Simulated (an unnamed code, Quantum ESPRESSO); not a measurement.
# K(110), 5 layers, one monolayer of Li on hollow sites: vacuum level and surface dipole, part 2 of 6

Wanted: work functions and the surface dipole of K(110), 5 layers, one monolayer of Li on hollow sites at several levels, with their cost.

Quantum ESPRESSO 7.5; plane-wave DFT, PBE, GBRV ultrasoft pseudopotentials; geometry and cross-check by the unnamed code with PAW datasets.

So far. Step 2 (Relaxation with the unnamed code): The relaxation lowers the energy by 19 meV an atom. Held were the atoms numbered 1, 2 and 3; the forces quoted are those on the free ones.

### Step 3. Ground state

A dipole correction (tefield, dipfield, eamp = 0) lets each face keep its own vacuum level; its ramp sits in the vacuum at emaxpos, and symmetry is switched off.

Level of this step: plane-wave DFT, PBE, GBRV ultrasoft pseudopotentials (Quantum ESPRESSO 7.5).

File scf.in:

```
&control
  prefix = 'scf'
  outdir = './out'
  pseudo_dir = './pseudo'
  calculation = 'scf'
  tprnfor = .true.
  tefield = .true.
  dipfield = .true.
/
&system
  ibrav = 0
  nat = 6
  ntyp = 2
  ecutwfc = 40
  ecutrho = 200
  occupations = 'smearing'
  smearing = 'mv'
  degauss = 0.02
  edir = 3
  emaxpos = 0.97
  eopreg = 0.04
  eamp = 0.0
/
&electrons
  conv_thr = 1e-07
  mixing_beta = 0.4
  electron_maxstep = 120
  mixing_mode = 'local-TF'
/
ATOMIC_SPECIES
  K   39.0983  k_pbe_v1.4.uspp.F.UPF
  Li  6.9400  li_pbe_v1.4.uspp.F.UPF
CELL_PARAMETERS angstrom
  3.69816846560000 -2.61500000000000 0.00000000000000
  3.69816846560000 2.61500000000000 0.00000000000000
  0.00000000000000 0.00000000000000 33.79267386240000
ATOMIC_POSITIONS crystal
  K   0.000000000000 0.000000000000 0.245615367200
  K   0.500000000000 0.500000000000 0.355052355900
  K   0.000000000000 0.000000000000 0.464489344500
  K   0.480732350564 0.480732350564 0.576514501686
  K   -0.045304560672 -0.045304560672 0.688564935583
  Li  0.428151114579 0.428151114579 0.767892505866
K_POINTS automatic
  6 6 1 0 0 0
```

Command:

```console
$ OMP_NUM_THREADS=1 mpirun -n 4 pw.x -nk 2 -in scf.in > scf.out
```

What it wrote:

```text
Program PWSCF v.7.5 starts
[citation notice left out]

     Parallel version (MPI & OpenMP), running on       4 processor cores
     Number of MPI processes:                 4
     Threads/MPI process:                     1

     MPI processes distributed on     1 nodes
[...]
Current dimensions of program PWSCF are:
     Max number of different atomic species (ntypx) = 10
     Max number of k-points (npk) =  40000
     Max angular momentum in pseudopotentials (lmaxx) =  4
     Presently no symmetry can be used with electric field

     K-points division:     npool     =       2
     R & G space division:  proc/nbgrp/npool/nimage =       2
     Subspace diagonalization in iterative solution of the eigenvalue problem:
     a serial algorithm will be used

     Parallelization info
     --------------------
     sticks:   dense  smooth     PW     G-vecs:    dense   smooth      PW
     Min         552     437    130               105412    75297   12042
     Max         553     438    131               105431    75314   12053
     Sum        1105     875    261               210843   150611   24095

     Using Slab Decomposition

     bravais-lattice index     =            0
     lattice parameter (alat)  =       8.5592  a.u.
     unit-cell volume          =    4410.7002 (a.u.)^3
     number of atoms/cell      =            6
     number of atomic types    =            2
     number of electrons       =        48.00
     number of Kohn-Sham states=           29
     kinetic-energy cutoff     =      40.0000  Ry
     charge density cutoff     =     200.0000  Ry
     scf convergence threshold =      1.0E-07
     mixing beta               =       0.4000
     number of iterations used =            8  local-TF  mixing
     Exchange-correlation=  SLA  PW   PBX  PBC
                           (   1   4   3   4   0   0   0)

     celldm(1)=   8.559161  celldm(2)=   0.000000  celldm(3)=   0.000000
     celldm(4)=   0.000000  celldm(5)=   0.000000  celldm(6)=   0.000000

     crystal axes: (cart. coord. in units of alat)
               a(1) = (   0.816497  -0.577350   0.000000 )
               a(2) = (   0.816497   0.577350   0.000000 )
               a(3) = (   0.000000   0.000000   7.460883 )

     reciprocal axes: (cart. coord. in units 2 pi/alat)
               b(1) = (  0.612372 -0.866025  0.000000 )
               b(2) = (  0.612372  0.866025 -0.000000 )
               b(3) = ( -0.000000  0.000000  0.134032 )

     PseudoPot. # 1 for K  read from file:
     ./pseudo/k_pbe_v1.4.uspp.F.UPF
     Pseudo is Ultrasoft + core correction, Zval =  9.0
     Generated by new atomic code, or converted to UPF format
     Using radial grid of  841 points,  6 beta functions with:
                l(1) =   0
                l(2) =   0
                l(3) =   1
                l(4) =   1
                l(5) =   2
                l(6) =   2
     Q(r) pseudized with  6 coefficients,  rinner =    1.500   1.500   1.500
                                                       1.500   1.500

     PseudoPot. # 2 for Li read from file:
     ./pseudo/li_pbe_v1.4.uspp.F.UPF
     Pseudo is Ultrasoft, Zval =  3.0
     Generated by new atomic code, or converted to UPF format
     Using radial grid of  751 points,  5 beta functions with:
                l(1) =   0
                l(2) =   0
                l(3) =   0
                l(4) =   1
                l(5) =   1
     Q(r) pseudized with 10 coefficients,  rinner =    1.150   1.150   1.150

     atomic species   valence    mass     pseudopotential
     K                 9.00    39.09830     K ( 1.00)
     Li                3.00     6.94000     Li( 1.00)

     No symmetry found

   Cartesian axes

     site n.     atom                  positions (alat units)
         1        K      tau(   1) = (   0.0000000   0.0000000   1.8325075  )
         2        K      tau(   2) = (   0.8164966   0.0000000   2.6490041  )
         3        K      tau(   3) = (   0.0000000   0.0000000   3.4655007  )
         4        K      tau(   4) = (   0.7850326   0.0000000   4.3013073  )
         5        K      tau(   5) = (  -0.0739820  -0.0000000   5.1373025  )
         6        Li     tau(   6) = (   0.6991678  -0.0000000   5.7291562  )

     number of k points=    20  Marzari-Vanderbilt smearing, width (Ry)=  0.0200
                       cart. coord. in units 2pi/alat
        k(    1) = (   0.0000000   0.0000000   0.0000000), wk =   0.0555556
        k(    2) = (   0.1020621   0.1443376   0.0000000), wk =   0.1111111
        k(    3) = (   0.2041241   0.2886751   0.0000000), wk =   0.1111111
        k(    4) = (  -0.3061862  -0.4330127   0.0000000), wk =   0.0555556
        k(    5) = (   0.1020621  -0.1443376   0.0000000), wk =   0.1111111
        k(    6) = (   0.2041241  -0.0000000   0.0000000), wk =   0.1111111
        k(    7) = (   0.3061862   0.1443376   0.0000000), wk =   0.1111111
        k(    8) = (  -0.2041241  -0.5773503   0.0000000), wk =   0.1111111
        k(    9) = (  -0.1020621  -0.4330127   0.0000000), wk =   0.1111111
        k(   10) = (   0.0000000  -0.2886751   0.0000000), wk =   0.1111111
[...]
k(   20) = (  -0.6123724   0.0000000   0.0000000), wk =   0.0555556

     Dense  grid:   210843 G-vectors     FFT dimensions: (  40,  40, 288)

     Smooth grid:   150611 G-vectors     FFT dimensions: (  36,  36, 270)

     Initial potential from superposition of free atoms

     starting charge      45.0322, renormalised to      48.0000

     negative rho (up, down):  1.586E-04 0.000E+00

     Adding external electric field

     Computed dipole along edir(3) :
        Dipole                5.4498 Ry au,         13.8521 Debye
        Dipole field          0.0155 Ry au,

        Potential amp.       -1.9037 Ry
        Total length         61.3045 bohr

     Starting wfcs are   45 randomized atomic wfcs

     Self-consistent Calculation

     iteration #  1     ecut=    40.00 Ry     beta= 0.40
     Davidson diagonalization with overlap
     c_bands:  1 eigenvalues not converged
     c_bands:  4 eigenvalues not converged
     c_bands:  2 eigenvalues not converged
     c_bands:  4 eigenvalues not converged
     c_bands:  1 eigenvalues not converged
     c_bands:  4 eigenvalues not converged
     c_bands:  2 eigenvalues not converged
     c_bands:  3 eigenvalues not converged
[...]
negative rho (up, down):  5.841E-07 0.000E+00

[...]
Dipole               -0.0813 Ry au,         -0.2066 Debye
[...]
total energy              =    -299.34361887 Ry
     estimated scf accuracy    <       0.00094764 Ry

     iteration # 71     ecut=    40.00 Ry     beta= 0.40
[...]
negative rho (up, down):  1.525E-08 0.000E+00

[...]
Dipole               -0.0820 Ry au,         -0.2083 Debye
[...]
total energy              =    -299.34362439 Ry
     estimated scf accuracy    <       0.00010546 Ry

     iteration # 72     ecut=    40.00 Ry     beta= 0.40
[...]
Dipole               -0.0809 Ry au,         -0.2056 Debye
[...]
total energy              =    -299.34363082 Ry
     estimated scf accuracy    <       0.00001824 Ry

     iteration # 73     ecut=    40.00 Ry     beta= 0.40
[...]
Dipole               -0.0813 Ry au,         -0.2065 Debye
[...]
total energy              =    -299.34363547 Ry
     estimated scf accuracy    <       0.00000299 Ry

     iteration # 74     ecut=    40.00 Ry     beta= 0.40
[...]
negative rho (up, down):  1.800E-05 0.000E+00

[...]
Dipole               -0.0813 Ry au,         -0.2066 Debye
[...]
total energy              =    -299.34363974 Ry
     estimated scf accuracy    <       0.00000385 Ry

     iteration # 75     ecut=    40.00 Ry     beta= 0.40
[...]
negative rho (up, down):  3.725E-05 0.000E+00

[...]
Dipole               -0.0809 Ry au,         -0.2056 Debye
[...]
total energy              =    -299.34364040 Ry
     estimated scf accuracy    <       0.00000033 Ry

     iteration # 76     ecut=    40.00 Ry     beta= 0.40
[...]
negative rho (up, down):  3.313E-05 0.000E+00

[...]
Dipole               -0.0809 Ry au,         -0.2057 Debye
[...]
total energy              =    -299.34364061 Ry
     estimated scf accuracy    <       0.00000104 Ry

     iteration # 77     ecut=    40.00 Ry     beta= 0.40
[...]
negative rho (up, down):  2.752E-05 0.000E+00

[...]
Dipole               -0.0811 Ry au,         -0.2061 Debye
[...]
total energy              =    -299.34364051 Ry
     estimated scf accuracy    <       0.00000073 Ry

     iteration # 78     ecut=    40.00 Ry     beta= 0.40
[...]
negative rho (up, down):  2.448E-05 0.000E+00

[...]
Dipole               -0.0809 Ry au,         -0.2056 Debye
[...]
total energy              =    -299.34364058 Ry
     estimated scf accuracy    <       0.00000014 Ry

     iteration # 79     ecut=    40.00 Ry     beta= 0.40
[...]
negative rho (up, down):  2.305E-05 0.000E+00

[...]
Dipole               -0.0807 Ry au,         -0.2051 Debye
[...]
End of self-consistent calculation

          k = 0.0000 0.0000 0.0000 ( 18887 PWs)   bands (ev):

   -48.4038 -32.2857 -32.1017 -32.0973 -32.0933 -31.8878 -15.7784 -15.7269
   -15.7216 -15.6000 -15.5758 -15.5602 -15.5527 -15.5494 -15.5447 -15.5437
   -15.5404 -15.5373 -15.3608 -15.3515 -15.3347  -2.0950  -1.9259  -1.5809
    -1.0747  -0.4585   0.1439   0.8227   1.3807

          k = 0.1021 0.1443 0.0000 ( 18859 PWs)   bands (ev):

   -48.4038 -32.2851 -32.1011 -32.0967 -32.0928 -31.8872 -15.7767 -15.7380
   -15.7243 -15.5963 -15.5791 -15.5654 -15.5641 -15.5539 -15.5496 -15.5475
   -15.5442 -15.5411 -15.3604 -15.3591 -15.3400  -1.8379  -1.6776  -1.3386
    -0.8397  -0.2330   0.3725   0.9883   1.5545

          k = 0.2041 0.2887 0.0000 ( 18865 PWs)   bands (ev):

   -48.4038 -32.2840 -32.0998 -32.0955 -32.0918 -31.8861 -15.7734 -15.7648
   -15.7255 -15.5973 -15.5956 -15.5872 -15.5775 -15.5649 -15.5564 -15.5499
   -15.5441 -15.5423 -15.3849 -15.3564 -15.3434  -1.1055  -0.9654  -0.6440
    -0.1700   0.4059   0.9840   1.2771   1.4257

          k =-0.3062-0.4330 0.0000 ( 18898 PWs)   bands (ev):

   -48.4038 -32.2834 -32.0992 -32.0948 -32.0913 -31.8855 -15.7783 -15.7718
   -15.7259 -15.6081 -15.6068 -15.5999 -15.5725 -15.5660 -15.5627 -15.5501
   -15.5438 -15.5426 -15.3980 -15.3550 -15.3442  -0.0159   0.0097   0.1189
     0.1367   0.3842   0.4206   0.8555   0.8827

          k = 0.1021-0.1443 0.0000 ( 18859 PWs)   bands (ev):

   -48.4038 -32.2851 -32.1011 -32.0967 -32.0928 -31.8872 -15.7767 -15.7380
   -15.7243 -15.5963 -15.5791 -15.5654 -15.5641 -15.5539 -15.5496 -15.5475
   -15.5442 -15.5411 -15.3604 -15.3591 -15.3400  -1.8379  -1.6776  -1.3386
    -0.8397  -0.2330   0.3725   0.9883   1.5545

          k = 0.2041-0.0000 0.0000 ( 18874 PWs)   bands (ev):

   -48.4038 -32.2847 -32.1007 -32.0963 -32.0923 -31.8868 -15.7758 -15.7377
   -15.7334 -15.5958 -15.5741 -15.5672 -15.5614 -15.5594 -15.5559 -15.5536
   -15.5499 -15.5477 -15.3584 -15.3582 -15.3509  -1.7543  -1.5965  -1.2584
    -0.7628  -0.1620   0.4431   1.0430   1.6235

[...]
the Fermi energy is     0.0432 ev

!    total energy              =    -299.34364059 Ry
     estimated scf accuracy    <          8.7E-09 Ry
     smearing contrib. (-TS)   =      -0.00161743 Ry
     internal energy E=F+TS    =    -299.34202316 Ry

     The total energy is F=E-TS. E is the sum of the following terms:
     one-electron contribution =    -967.64687278 Ry
     hartree contribution      =     481.28468232 Ry
     xc contribution           =     -48.10226814 Ry
     ewald contribution        =     235.12241689 Ry
     electric field correction =       0.00001854 Ry

     convergence has been achieved in  79 iterations

     negative rho (up, down):  2.305E-05 0.000E+00

     Forces acting on atoms (cartesian axes, Ry/au):

     atom    1 type  1   force =     0.00000395    0.00002984   -0.00060160
     atom    2 type  1   force =    -0.00000013   -0.00000891   -0.00000768
     atom    3 type  1   force =    -0.00005397   -0.00002326    0.00049736
     atom    4 type  1   force =    -0.00001995    0.00000780    0.00009015
     atom    5 type  1   force =     0.00004488    0.00000748   -0.00013953
     atom    6 type  2   force =     0.00002520   -0.00001294    0.00016130

     Total force =     0.000819     Total SCF correction =     0.000227
     SCF correction compared to forces is large: reduce conv_thr to get better values

[...]
=------------------------------------------------------------------------------=
   JOB DONE.
=------------------------------------------------------------------------------=
[key lines of the parts left out:]
Dipole field         -0.0002 Ry au,
```

This step gave:

```
free energy             : -4072.7777 eV
Fermi energy            : 0.0432 eV
dipole along the normal : -0.04270 e·Å
```

The run needed 79 iterations to bring the estimated error under 1e-07 Ry; the largest force on any atom, held or free, is 0.02 eV/Å.

### Step 4. Potential by pp.x

The vacuum level is read from the electrostatic potential (plot_num = 11), averaged over planes.

File pot.in:

```
&inputpp
  prefix = 'scf'
  outdir = './out'
  filplot = 'pot.dat'
  plot_num = 11
/
```

Command:

```console
$ OMP_NUM_THREADS=1 mpirun -n 4 pp.x -in pot.in > pot.out
```

What it wrote:

```text
[banner, memory and clock lines left out]
Program POST-PROC v.7.5 starts

          URL

     ./out/scf.save/

     IMPORTANT: XC functional enforced from input :
     Exchange-correlation= PBE
                           (   1   4   3   4   0   0   0)
     Any further DFT definition will be discarded
     Please, verify this is what you really want

     negative rho (up, down):  2.305E-05 0.000E+00

     Adding external electric field

     Computed dipole along edir(3) :
        Dipole               -0.0807 Ry au,         -0.2051 Debye
        Dipole field         -0.0002 Ry au,

        Potential amp.        0.0282 Ry
        Total length         61.3045 bohr

     Calling punch_plot, plot_num =  11

     Adding external electric field

     Computed dipole along edir(3) :
        Dipole               -0.0807 Ry au,         -0.2051 Debye
        Dipole field         -0.0002 Ry au,

        Potential amp.        0.0282 Ry
        Total length         61.3045 bohr

     Writing data to file  pot.dat
     Message from routine chdens:
     namelist plot not found or invalid, exiting
```

Read from the output:

```
work function of the upper face                                       : 2.787 eV
slope of the potential above                                          : 0.001416 eV/Å
upper vacuum line continued to the top atoms, over the Fermi level    : 2.780 eV
work function of the lower face                                       : 2.386 eV
slope of the potential below                                          : -0.003173 eV/Å
lower vacuum line continued to the bottom atoms, over the Fermi level : 2.368 eV
```

Electrostatic potential energy of an electron, with the sawtooth; zero at the Fermi level. Table of potential energy, planar mean by z:

z (Å), potential energy, planar mean (eV) and a bar from the least value:
```
        0       2.49 #############################
        1       2.39 #############################
        2       2.39 #############################
        3       2.39 #############################
        4       2.38 #############################
        5       2.32 #############################
        6       2.05 ############################
        7       0.99 #########################
        8      -5.86 #####
        9      -1.07 ###################
       10       1.77 ###########################
       11       0.50 #######################
       12      -7.76 
       13       0.56 ########################
       14       1.77 ###########################
       15      -1.10 ###################
       16      -5.66 ######
       17       1.33 ##########################
       18       1.59 ###########################
       19      -3.39 ############
       20      -2.94 ##############
       21       1.67 ###########################
       22       1.27 ##########################
       23      -5.99 #####
       24      -0.59 ####################
       25       1.60 ###########################
       26      -0.05 ######################
       27       1.81 ###########################
       28       2.60 #############################
       29       2.76 ##############################
       30       2.78 ##############################
       31       2.79 ##############################
       32       2.79 ##############################
       33       2.72 ##############################
```

Electrostatic potential energy in the ca plane at fractional y = 0.000, with atoms of K within 0.2 Å of it. With pseudopotentials it is smooth inside the atoms' cores, unlike the true potential.

Ten even steps from '0' (-16 eV) to '9' (3 eV), each cell a mean:
```
16899999999999862000027899999999999999999999
47899999999999874000047899999999999999999999
78899999999999886300368999999999999999999999
88999999999999987666788999999999999999999999
99999999999999998888899999999999999999999999
99999999999999999989999999999999999999999999
99999999999999999999999999999999999999999999
89999999999999999989999999999999999999999999
78999999999999998888889999999999999999999999
67899999999999987655678999999999999999999999
36899999999999876200268999999999999999999999
16899999999999873000037899999999999999999999
```
Columns run along c (16.0 Å, from fractional 0.49 to 0.96 of the cell; values clipped at the 3rd and 97th percentile), rows up along a (4.5 Å). Atoms in or near the plane, at fractional coordinates: K at (0.69, 0.95).

The vacuum is flat to 3.2 meV/Å, so its level is well defined. Inside the slab the curve depends on the local part of the pseudopotentials; only the vacuum level has a meaning of its own.

### Step 5. Macroscopic average

average.x takes the planar mean and smooths it over a window of one repeat.

File avg.in:

```
1
pot.dat
1.0
366
3
6.9885255627
```

Command:

```console
$ OMP_NUM_THREADS=1 average.x < avg.in > avg.out
```

What it wrote:

```text
[banner, memory and clock lines left out]
Program AVERAGE v.7.5 starts

          URL

     Reading header from file  pot.dat
     Reading data from file  pot.dat
     Output written to file avg.dat

[...]
```

This step gave:

| Item | Value |
| --- | --- |
| average.x's running mean inside the slab, on the run's own zero | -1.178 eV |
| mean potential by an exact Fourier window inside the slab, on the run's own zero | -1.178 eV |

Electrostatic potential energy of an electron, with the sawtooth; zero at the Fermi level; window 3.6982 Å. The potential energy by z:

```tsv
z (Å)	planar mean (eV)	running mean (eV)
0	2.49	2.55
1	2.39	2.44
2	2.39	2.39
3	2.39	2.38
4	2.37	2.34
5	2.32	2.18
6	2.05	1.43
7	0.988	-0.848
8	-5.86	-1.34
9	-1.06	-1.30
10	1.77	-1.23
11	0.501	-1.23
12	-7.83	-1.23
13	0.565	-1.22
14	1.78	-1.21
15	-1.10	-1.22
16	-5.67	-1.22
17	1.33	-1.13
18	1.60	-1.07
19	-3.40	-1.21
20	-2.92	-1.21
21	1.67	-1.04
22	1.27	-1.07
23	-5.98	-1.11
24	-0.553	-1.30
25	1.59	-0.503
26	-0.0534	1.21
27	1.81	1.57
28	2.60	2.20
29	2.76	2.66
30	2.78	2.77
31	2.79	2.78
32	2.79	2.74
33	2.72	2.64
```

Where the running mean is not flat inside, average.x's window, rounded to the grid, doesn't match the spacings there.

(Continued in part 3 of 6.)

[Logs are printed without paths, hosts, clocks, repeated set-up lines and the standing remarks that a program may print on its own settings, such as how far it seeks lower states.]

[Hosts, paths, dates, database ids (printed as entryN), source tags and the programs' standing remarks are cut or masked in the printed files.]

[Maps of the electrostatic potential energy from the unnamed code leave out the sawtooth potential of an applied field or a dipole correction, so their vacuum need not be flat; planar profiles and work functions include it.]
